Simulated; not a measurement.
# An extra electron or hole in glassy 73SiO2-11CaO-11MgO-5SnO2 (mol %) (122 atoms), part 2 of 4

Does an extra electron or hole in glassy 73SiO2-11CaO-11MgO-5SnO2 (mol %) (122 atoms) stay spread out, or do the atoms trap it?

Kohn-Sham DFT, revPBE, PAW (set soft_2), plane waves.

The cell: 32 Si, 5 Ca, 5 Mg, 2 Sn and 78 O. The quench rate of 50 K/ps is many orders above laboratory rates. The network of bonds at the start is that of the classical potential that made the cell. Sampling is at Γ alone, for a cell whose shortest periodic width is 12 Å.

So far. Step 2 (Single point at the start): The r.m.s. force at the start is 1.3 eV/Å. Step 3 (Relaxation): The relaxation converged after 15 steps, 10.2 eV below its start, with a largest force component of 0.032 eV/Å.

## Step 4: Single point at the relaxed geometry

One more single point at the end of the walk gives the fuller output and checks the residual forces.

The input, input.yaml:

```yaml
crystal:
  lattice:
    - [11.79248, 0.0, 0.0]
    - [0.0, 11.79248, 0.0]
    - [0.0, 0.0, 11.79248]
  atoms:
    - { symbol: Si, position: [0.32523, 0.52104, 0.59729] }
    - { symbol: Si, position: [0.0483, 0.68471, 0.46171] }
    - { symbol: Si, position: [0.47704, 0.95417, 0.7236] }
    - { symbol: Si, position: [0.2126, 0.38391, 0.92112] }
    - { symbol: Si, position: [0.79414, 0.3251, 0.37082] }
    - { symbol: Si, position: [0.30483, 0.54679, 0.1912] }
    [... 110 atom lines left out ...]
    - { symbol: O, position: [0.22247, 0.17407, 0.61452] }
    - { symbol: O, position: [0.87609, 0.97289, 0.73918] }
    - { symbol: O, position: [0.39743, 0.40156, 0.60533] }
    - { symbol: O, position: [0.13944, 0.02544, 0.75872] }
    - { symbol: O, position: [0.64329, 0.01495, 0.01904] }
    - { symbol: O, position: [0.03898, 0.66898, 0.98944] }
kpoints:
  mp_grid: { grid: [1, 1, 1] }
hamiltonian:
  xc: revpbe
scf:
  occupations: { method: fixed }
output:
  forces: true
  stress: true
  populations: true
  dos:
    method: { smearing: { sigma: 0.1 } }
    de: 0.1
    projected: { site_lists: { Ca: [Ca], Mg: [Mg], O: [O], Si: [Si], Sn: [Sn] } }
  eigenvalues: true
  write_density: true
  write_potential: true
  volumetric_format: npy
  elf: true
```

On the command line:

```sh
> dft run input.yaml --threads 4 --pin off --max-ram 8192MiB --backend cpu --events-out ev --progress --plain --runs-dir out
```

Numbers of over 12 decimals in the logs are rounded to 6 here.

The program printed:

```text
[...]
Crystal: 122 atoms, lattice volume = 1639.893 Å³
Basis set: ecut = 420 eV, 31967 PW (Γ), exchange–correlation on 160×160×160 points (8 copies of the dense FFT grid, shifted against one another)
Bands: 484, of which v1, the nominal top of the filled ones, is band 362 counted from 1 (361 counted from 0)
Symmetry: 1 space group operations
[...]
k-points: 1
[...]
SCF iter   1: F=—  HF=-95696.859567 eV  |F-HF|=—  |Δ(HF+E_count)|=         —  Δρ=3.29e-3  dr2=1.96e-1  ethr=1.77e-3  ⟨swp⟩=4.0  Hψ=1878  notcnv=0  defer=120
[...]
SCF iter   9: F=-95696.848018 eV  HF=-95696.848018 eV  |F-HF|=3.90e-8  |Δ(HF+E_count)|=   5.83e-7  Δρ=1.93e-6  dr2=6.08e-8  ethr=1.38e-11  ⟨swp⟩=22.0  Hψ=5063  notcnv=0
SCF 1 converged in 9 iterations: F = -95696.848018 eV  dr2 = 6.08e-8
[...]
SCF converged after 9 iterations
Free energy (F): -95696.848018 eV
[...]
Internal energy: -95696.848018 eV  (E = F + TS)
E sigma→0 (E₀):  -95696.848018 eV
Fermi energy:    4.002803 eV
[...]
--- Forces (eV/Å), atoms counted from 1 ---
  atom   1  Si    -0.02059173    -0.01308241     0.00291873
  atom   2  Si    -0.00430989    -0.00515613    -0.00274526
  atom   3  Si     0.00529240     0.01444357     0.00162850
  atom   4  Si    -0.01375448    -0.01429428    -0.01192830
  atom   5  Si    -0.00458855    -0.00215220     0.00821889
  atom   6  Si    -0.00321840    -0.00631901     0.00493508
  atom   7  Si    -0.00143024    -0.00051579     0.00781824
  atom   8  Si    -0.00076430     0.01227691     0.00082543
  atom   9  Si     0.00481316     0.02753878    -0.01118397
  atom  10  Si     0.00037766    -0.00528430    -0.00550688
  atom  11  Si    -0.00371685    -0.00240042    -0.00236806
  atom  12  Si     0.00234159    -0.01149484     0.02368450
  atom  13  Si    -0.00194709     0.01005927     0.00712542
  atom  14  Si    -0.00359069     0.00771025    -0.00226755
[...]
atom 121  O     -0.00238009     0.00810915     0.00391445
  atom 122  O      0.00106561     0.00529493     0.02161303
  max |Σ_I F_I| component: 1.02e-4 eV/Å
--- Stress (GPa, compression-positive) ---
        4.435031      -0.687077       0.440929
       -0.687078       2.285833       0.074827
        0.440927       0.074830       2.212757
  P = ⅓ Tr σ = 2.9779 GPa (29.779 kbar)
--- Band table (eV) ---
[...]
--- Löwdin populations: 122 sites ---
  site symbol       q [e]
     0     Si      2.2922
     1     Si      2.2839
     2     Si      2.2028
[...]
121      O      6.8584
  spilling = 0.012477 (of n_electrons = 724.000000)
```

It took 37 s on 4 threads of Arm Neoverse V2, shared host; peak memory 2.4 GiB; 2.4 min of CPU time.

Numbers from this run:

| Property | Result |
| --- | --- |
| free energy | -95696.8480 eV |
| free energy per atom | -784.4004 eV/atom |
| SCF cycles | 9 |
| pressure | 2.978 GPa |
| r.m.s. force component | 0.00823 eV/Å |
| longest force | 0.03843 eV/Å |
| Fermi energy | 4.003 eV |
| gap (highest filled to lowest empty level) | 3.734 eV |
| spilling of the projection | 0.01248 |

Löwdin charges by element and coordination (they lack the spilled electrons, 0.074 e an atom on average):

```csv
element,coordination,atoms,mean charge (e),spread,least,most
Ca,all,5,1.78,0.0136,1.76,1.80
Ca,4,1,1.78,0,1.78,1.78
Ca,5,2,1.78,0.0184,1.76,1.80
Ca,6,1,1.78,0,1.78,1.78
Ca,7,1,1.80,0,1.80,1.80
Mg,all,5,1.65,0.0135,1.64,1.67
Mg,4,3,1.65,0.0103,1.64,1.66
Mg,5,1,1.64,0,1.64,1.64
Mg,6,1,1.67,0,1.67,1.67
O,all,78,-0.861,0.0965,-1.08,-0.768
O,2,48,-0.813,0.0584,-1.02,-0.768
O,3,26,-0.926,0.092,-1.08,-0.803
O,4,4,-1.02,0.0635,-1.07,-0.915
Si,all,32,1.73,0.0588,1.60,1.82
Sn,all,2,1.78,0.0111,1.77,1.80
```

Density of states as counts of states in windows of 1 eV (from the Fermi level), total and the larger projections:

```csv
from (eV),to (eV),total,O p,Si p
-10,-9,13.4,8.8,0.5
-9,-8,16.6,11.1,1.1
-8,-7,21.9,15.2,2.3
-7,-6,35.9,27.1,6.5
-6,-5,27.8,21.4,4.4
-5,-4,51.8,41.3,5.3
-4,-3,75.4,65.9,4.5
-3,-2,94.9,87.9,2.8
-2,-1,92.8,88.6,1.4
-1,0,36.0,34.7,0.4
0,1,1.3,1.3,0.0
1,3,0.0,0.0,0.0
3,4,2.0,0.3,0.1
4,5,4.4,0.8,0.2
```

With fixed occupations the program's Fermi level is the highest filled level; weight inside the gap is the broadening of levels at its edges.

Between -26 and -10 eV lie 206 more states.

The stored curve holds about 674 of the 724 electrons; the rest, give or take the few that broadening carries across the Fermi level, lie in deeper levels below its range.

The levels nearest the highest filled one (over half full), pooled over k-points and spins:

```csv
level less the highest filled one (eV),occupation
-0.592,2
-0.500,2
-0.338,2
-0.196,2
-0.0867,2
0,2
3.73,0
4.23,0
4.68,0
5.05,0
5.48,0
5.56,0
```

Electrostatic potential energy in the bc plane at fractional x = 0.039, with atoms of Si and Ca and Sn and O within 0.2 Å of it. With pseudopotentials it is smooth inside the atoms' cores, unlike the true potential.

Ten even steps from '0' (-37 eV) to '9' (11 eV), each cell a mean:
```
875100378999999999996102899999999
887534678998889999998768999999999
998878889988788999998889999999999
999999999988789999999899999999999
999999988888889999999999999888899
999998777889999999999999998643579
999987422689999999999999986200158
999987412687568999999999986100058
999998767885126788999999987533578
999999989998654467668999998888889
999999999999864354003777889999999
998888999999987775113311578999999
998778999999999999875000168999999
998425899999999999986200378999999
998303899999999999997435789999999
999867899999999999983016999999999
999888889999999999995238999999999
999887886579999999998778899999889
988888884258777435875565689888888
877899998787665102756997576215788
998999999998777656856997574002889
999888899999889999975555788547999
988656789999999999998667999999999
886301478999999999997102899999999
```
Columns run along b (11.8 Å; values clipped at the 3rd and 97th percentile), rows up along c (11.8 Å). Atoms in or near the plane, at fractional coordinates: Si at (0.68, 0.46), Ca at (0.87, 0.70), Sn at (0.66, 0.16), O at (0.57, 0.54), O at (0.84, 0.14), O at (0.67, 0.99).

ELF in the bc plane at fractional x = 0.039, with atoms of Si and Ca and Sn and O within 0.2 Å of it. It is the smooth field of the valence electrons, not physical close to the nuclei.

Ten even steps from '0' (0.00) to '9' (0.86), each cell a mean:
```
028999930000000000169869951000000
014788510000000000026887410000000
000111001331000233212331111100000
100000001443100356531112344300000
221001100243100256531014664111001
332000000011000012210013421478611
221000133014553100000001104999950
000110233159998410000000006999960
002565100289899522455200002689730
014788510267897337999620011011000
002454310013453279769831244410000
000111000001122269879831466630000
013565310012221136777311365420000
037999840001210000123432222100000
038989840000000000258998410001100
025888510000000000489789620013320
001343224663001210179898510002210
133221379996214775114554100111100
688741489997238989611112125776412
699951279985259868721001248889722
479840024421147988521001259658721
133200000000112354212222137999620
001366300000110000035776312566310
016999820000111000169869840011000
```
Columns run along b (11.8 Å), rows up along c (11.8 Å). Atoms in or near the plane, at fractional coordinates: Si at (0.68, 0.46), Ca at (0.87, 0.70), Sn at (0.66, 0.16), O at (0.57, 0.54), O at (0.84, 0.14), O at (0.67, 0.99).

The highest filled and lowest empty levels differ by 3.73 eV (at Γ alone); a semilocal functional tends to put such gaps too low. In a disordered cell it changes from sample to sample, and tail or defect levels can set it. Mean Löwdin charges: Ca +1.78, Mg +1.65, O -0.86, Si +1.73, Sn +1.78 e (they miss 1.2 % of the electrons, so they add up to more than the cell's charge).

## Step 5: An extra electron, atoms held

The electron count changes by one with the atoms held: a vertical process, on a uniform background, with spin and a narrow Fermi–Dirac smearing. Its energy against the neutral cell hangs on the program's zero of potential.

The input, input.yaml:

```yaml
crystal:
  lattice:
    - [11.79248, 0.0, 0.0]
    - [0.0, 11.79248, 0.0]
    - [0.0, 0.0, 11.79248]
  atoms:
    [... the 122 atom lines of step 4 ...]
total_charge: -1
kpoints:
  mp_grid: { grid: [1, 1, 1] }
hamiltonian:
  xc: revpbe
scf:
  occupations: { method: fermi_dirac, width: 0.01 }
  lower_state_search: "off"
output:
  forces: true
  stress: true
  populations: intrinsic
  dos:
    method: { smearing: { sigma: 0.08 } }
    de: 0.1
    projected: { site_lists: { Ca: [Ca], Mg: [Mg], O: [O], Si: [Si], Sn: [Sn] } }
  eigenvalues: true
  write_density: true
  write_potential: true
  volumetric_format: npy
magnetization:
  spin_polarized: true
  initial_magnetization: 1
```

The program printed:

```text
[...]
Crystal: 122 atoms, lattice volume = 1639.893 Å³
Basis set: ecut = 420 eV, 31967 PW (Γ), exchange–correlation on 160×160×160 points (8 copies of the dense FFT grid, shifted against one another)
Bands: 485, of which v1, the nominal top of the filled ones, is band 363 counted from 1 (362 counted from 0)
Symmetry: 1 space group operations
[...]
k-points: 1
[...]
Starting moments: Σ|m| = 1 μB on 122 of 122 sites
[...]
SCF iter   1: F=—  HF=-95749.006310 eV  |F-HF|=—  |Δ(HF+E_count)|=         —  Δρ=5.16e-2 (↑5.16e-2 ↓5.15e-2)  dr2=2.03e2  dr2_m=9.07e-2  M=1.000 μB ∫|m|=1.047 μB  β_m=1.00  ethr=3.10e-3  ⟨swp⟩=8.0  Hψ=4870  notcnv=0  defer=210
[...]
spin=Collinear: Resta preconditioning applied to the charge; magnetization (m = ρ↑ − ρ↓) channel mixes plain (no charge-response kernel on spin).
SCF iter   2: F=—  HF=-95705.684064 eV  |F-HF|=—  |Δ(HF+E_count)|=         —  Δρ=2.80e-2 (↑2.78e-2 ↓2.80e-2)  dr2=6.78e1  dr2_m=2.35e-2  M=1.000 μB ∫|m|=1.051 μB  β_m=0.30  ethr=3.10e-3  ⟨swp⟩=3.0  Hψ=1828  notcnv=0  defer=229
[...]
SCF iter   7: F=—  HF=-95689.033124 eV  |F-HF|=—  |Δ(HF+E_count)|=   1.05e-1  Δρ=1.01e-3 (↑1.01e-3 ↓8.90e-4)  dr2=3.39e-2  dr2_m=6.25e-3  M=0.981 μB ∫|m|=1.042 μB  β_m=0.30  ethr=2.77e-5  ⟨swp⟩=5.5  Hψ=1825  notcnv=0  defer=232
[...]
spin-set hold released at iteration 7 (site moments contracting): the magnetisation degrees of freedom join the quasi-Newton model from the next iteration; the mixer history was flushed
SCF iter   8: F=—  HF=-95689.051718 eV  |F-HF|=—  |Δ(HF+E_count)|=   1.86e-2  Δρ=7.35e-4 (↑7.35e-4 ↓6.50e-4)  dr2=2.02e-2  dr2_m=3.32e-3  M=0.984 μB ∫|m|=1.050 μB  β_m=0.65  ethr=4.67e-6  ⟨swp⟩=4.0  Hψ=764  notcnv=0  defer=232
SCF iter   9: F=—  HF=-95689.087211 eV  |F-HF|=—  |Δ(HF+E_count)|=   3.55e-2  Δρ=2.93e-4 (↑2.93e-4 ↓2.27e-4)  dr2=6.43e-3  dr2_m=9.41e-5  M=0.987 μB ∫|m|=1.067 μB  β_m=0.62  ethr=2.79e-6  ⟨swp⟩=5.5  Hψ=1463  notcnv=0  defer=232
[...]
SCF iter  16: F=—  HF=-95689.091356 eV  |F-HF|=—  |Δ(HF+E_count)|=   2.26e-7  Δρ=1.30e-6 (↑1.30e-6 ↓1.21e-6)  dr2=1.22e-7  dr2_m=1.50e-9  M=0.980 μB ∫|m|=1.063 μB  β_m=0.91  ethr=1.07e-10  ⟨swp⟩=2.5  Hψ=1419  notcnv=0  defer=232
SCF iter  17: F=-95689.091356 eV  HF=-95689.091356 eV  |F-HF|=3.35e-8  |Δ(HF+E_count)|=   1.12e-7  Δρ=1.13e-6 (↑1.12e-6 ↓1.13e-6)  dr2=6.65e-8  dr2_m=8.10e-11  M=0.980 μB ∫|m|=1.063 μB  ethr=1.38e-11  ⟨swp⟩=24.5  Hψ=9278  notcnv=0
SCF 1 converged in 17 iterations: F = -95689.091356 eV  dr2 = 6.65e-8
[...]
SCF converged after 17 iterations
Magnetization: 0.9802 μB (362.9901 up, 362.0099 down)
Absolute magnetization: 1.0425 μB (∫|ρ↑−ρ↓|, with the PAW one-centre terms)
[...]
Per-site moments (μB) at R_I (Å): [(0.00136009, 0.670819), (0.0013245, 0.656421), (0.000362823, 0.662331), (0.000767308, 0.672005), (0.00165974, 0.663494), [...]
Free energy (F): -95689.091356 eV
[...]
Internal energy: -95689.090244 eV  (E = F + TS)
E sigma→0 (E₀):  -95689.090800 eV
Entropy (-TS):   -0.001112 eV (-0.009 meV/atom)
Fermi energy:    7.796092 eV
[...]
Σ components = -95689.091356   (vs F -95689.091356, Δ=0.00e0)
--- Forces (eV/Å), atoms counted from 1 ---
  atom   1  Si     0.05682677    -0.19479522     0.00292537
  atom   2  Si    -0.10096892    -0.09328016    -0.17480542
  atom   3  Si     0.01809816     0.03053138    -0.08001492
  atom   4  Si    -0.08244250     0.03119600    -0.00341031
[...]
atom 122  O     -0.18426973    -0.05300213    -0.45460241
  max |Σ_I F_I| component: 5.01e-5 eV/Å
--- Stress (GPa, compression-positive) ---
        4.860983      -0.676510       0.425001
       -0.676511       2.724034       0.005769
        0.424998       0.005772       2.621032
  P = ⅓ Tr σ = 3.4020 GPa (34.020 kbar)
--- Band table (eV) ---
[...]
--- intrinsic populations: 122 sites ---
  site symbol       q [e]    m [muB]
     0     Si      2.3225     0.0085
     1     Si      2.3127     0.0082
     2     Si      2.2279     0.0036
[...]
121      O      6.9724     0.0150
  spilling = -0.000000 (of n_electrons = 725.000000)
```

The job ended after 98 s (4 threads; peak memory 4.1 GiB).

An extra electron, atoms held: the energy stands 7.76 eV above that of the reference, with a moment of 0.98 μB.

The levels nearest the highest filled one (over half full), pooled over k-points and spins:

```csv
level less the highest filled one (eV),occupation
-3.83,1
-3.77,1
-3.77,1
0,0.99
0.0921,0.01
0.582,0
0.709,0
0.832,0
```

Spin density in the bc plane at fractional x = 0.039, with atoms of Si and Ca and Sn and O within 0.2 Å of it.

Values in units of 1e-2 e/Å³, 13 rows by 16 columns, each cell a mean:
```
 0.9  0.3  0.4  0.1  0.1  0.0  0.0  0.0  0.0  0.0  0.3  0.1  0.1  0.3  0.7  1.0
 0.4  0.2  0.0  0.0  0.0  0.0  0.0  0.0  0.0  0.1  0.3  0.1  0.1  0.2  0.4  0.5
 0.1  0.1  0.1  0.0  0.0  0.0  0.0  0.0  0.0  0.1  0.1  0.0  0.0  0.1  0.2  0.2
 0.0  0.0  0.1  0.0  0.0  0.0  0.0  0.0  0.0  0.0  0.0  0.0  0.0  0.1  0.1  0.0
 0.0  0.0  0.0  0.0  0.0  0.0  0.0  0.0  0.1  0.0  0.0  0.1  0.1  0.0  0.1  0.0
 0.0  0.0  0.0  0.0  0.0  0.0  0.0  0.1  0.0  0.1  0.0  0.1  0.0  0.1  0.1  0.0
 0.0  0.0  0.0  0.0  0.0  0.0  0.1  0.1  0.1  0.3  0.0  0.0  0.0  0.0  0.0  0.0
 0.0  0.0  0.1  0.0  0.0  0.0  0.0  0.0  0.0  0.1  0.1  0.0  0.0  0.0  0.0  0.0
 0.0  0.0  0.0  0.0  0.0  0.0  0.0  0.0  0.0  0.0  1.1  0.2  0.0  0.0  0.0  0.0
 0.0  0.0  0.1  0.0  0.0  0.0  0.1  0.0  0.0  0.1  0.4  0.5  0.2  0.0  0.1  0.1
 0.0  0.0  0.0  0.0  0.0  0.1  0.2  0.3  1.2  0.5 -0.5  0.7  0.3  0.5  0.0  0.3
 0.2  0.0  0.0  0.0  0.0  0.1  0.1  0.0  0.1  0.5  0.3  0.8  0.2  0.8  0.0  0.5
 0.6  0.2  0.1  0.1  0.0  0.0  0.0  0.0  0.0  0.1  1.9  0.6  0.0  0.1  0.5  0.8
```
Columns run along b (11.8 Å), rows up along c (11.8 Å). Atoms in or near the plane, at fractional coordinates: Si at (0.68, 0.46), Ca at (0.87, 0.70), Sn at (0.66, 0.16), O at (0.57, 0.54), O at (0.84, 0.14), O at (0.67, 0.99).

[end of part 2 of 4]

[Logs are printed without paths, hosts, clocks, repeated set-up lines and the standing remarks that a program may print on its own settings, such as how far it seeks lower states.]

[Hosts, paths, dates, database ids (printed as entryN), source tags and the programs' standing remarks are cut or masked in the printed files.]
